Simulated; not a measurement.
## Na3ClF2: complex band structure: band edges

PBE DFT, plane waves, PAW files.

The structure was built from a prototype and need not be the compound's stable phase.

It takes space group I4/mmm (No. 139, tetragonal). Conventional cell: a = 3.682 Å, b = 3.682 Å, c = 15.039 Å, α = 90.00°, β = 90.00°, γ = 90.00°. Nearest to Na lie 5 F at 2.24 to 2.61 Å and 1 Cl at 2.69 Å. Na has 2 F at 2.59 Å and 4 Cl at 2.60 Å nearest. Nearest to F lie 6 Na at 2.24 to 2.61 Å. Nearest to Cl lie 6 Na at 2.60 to 2.69 Å. It derives from Rb3Br2Cl. Na for Rb, F for Br in the Rb3Br2Cl structure of space group I4/mmm. Farther neighbours and most contacts between anions are not listed.

This step gave:

```yaml
free_energy: -7163.8243 eV
fermi_energy: 0.6687 eV
gap_on_the_k_mesh: 5.179 eV
gap_on_path: 5.179 eV, by band count; negative where bands overlap
direct_gap_on_path: 5.179 eV
edge_places_on_path: 0, 0 1/A along the path
```

Levels at VBM (eV): -1.45, -1.05, -0.56, -0.56, -0.44, -0.44, -0.18, 0.00, 0.00, 5.18.

**Question.** Which input gives these results?

The system, level and task follow from the heading and the kind of results. Meshes, cutoffs and thresholds can't be read from the results; these are the ones that the run used.

Input file input.yaml:

```yaml
crystal:
  lattice:
    - [-1.8411692177, 1.8411692177, 7.5195849102]
    - [1.8411692177, -1.8411692177, 7.5195849102]
    - [1.8411692177, 1.8411692177, -7.5195849102]
  atoms:
    - { symbol: Na, position: [0.6788769415, 0.6788769415, 0.0] }
    - { symbol: Na, position: [0.0, 0.0, 0.0] }
    - { symbol: Na, position: [0.3211230585, 0.3211230585, 0.0] }
    - { symbol: F, position: [0.828034894, 0.828034894, 0.0] }
    - { symbol: F, position: [0.171965106, 0.171965106, 0.0] }
    - { symbol: Cl, position: [0.5, 0.5, 0.0] }
kpoints:
  mp_grid: { grid: [8, 8, 8] }
  band_path: { path: [VBM, CBM], npoints: 30 }
scf:
  occupations: { method: fixed }
hamiltonian:
  xc: pbe
output:
  eigenvalues: true
  write_potential: true
  write_density: true
  volumetric_format: npy
```

Launch:

```console
$ dft run input.yaml --threads 2 --pin off --max-ram 4096MiB --backend cpu --events-out ev --progress --plain --runs-dir out
```

Run time: 7.8 s on 2 threads of Arm Neoverse V2, shared host (SCF and bands, PBE, Na3ClF2, 6 atoms, k-mesh 8×8×8, cutoff 420 eV).

[Logs are printed without paths, hosts, clocks, repeated set-up lines and the standing remarks that a program may print on its own settings, such as how far it seeks lower states.]

[Hosts, paths, dates, database ids (printed as entryN), source tags and the programs' standing remarks are cut or masked in the printed files.]
